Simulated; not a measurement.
```json
{"subject": "The 2H-VSSe monolayer between two gates", "lattice_ang": [[3.2188, 0.0, -0.0], [-1.6094, 2.7876, -0.0], [0.0, 0.0, 36.4861]], "atoms": [["Se", 0.3333, 0.6667, 0.4577], ["V", 0.0, 1.0, 0.5033], ["S", 0.3333, 0.6667, 0.5423]], "method": "plane-wave DFT, PBE-D3(BJ), built-in PAW (and 1 further level or step)", "program": "unnamed code", "settings_of_one_run": "cutoff 420 eV, 54×54×1 k-mesh, Fermi-Dirac occupations, smearing width 0.02585 eV, collinear spin, 1 layers, stack 2H-VSSe monolayer, gates two, alike, added electrons 0, PAW set soft 2, distance from the layer to a gate 4.5 Å, starting moments -0.05 0.75 -0 μB", "cost": "13 runs, 44 min in all on 4 threads of Arm Neoverse V1, shared host (the runs of this entry)", "notes": "The run is spin-polarised, with a total moment of 0.96 μB a cell (absolute 1.17). The program’s warnings: xc potential rough in thin density. Spin-orbit coupling is left out.", "results": {"gap_with_uncharged_gates": "none", "gate_voltage_at_6x1e13_holes_per_cm2": "-1.92 V", "gate_voltage_at_11x1e13_electrons_per_cm2": "+3.43 V", "total_capacitance_near_9x1e13_electrons_per_cm2": "5.17 µF/cm²"}}
```

[Logs are printed without paths, hosts, clocks, repeated set-up lines and the standing remarks that a program may print on its own settings, such as how far it seeks lower states.]

[Hosts, paths, dates, database ids (printed as entryN), source tags and the programs' standing remarks are cut or masked in the printed files.]

[Maps of the electrostatic potential energy from the program leave out the sawtooth potential of an applied field or a dipole correction, so their vacuum need not be flat; planar profiles and work functions include it.]
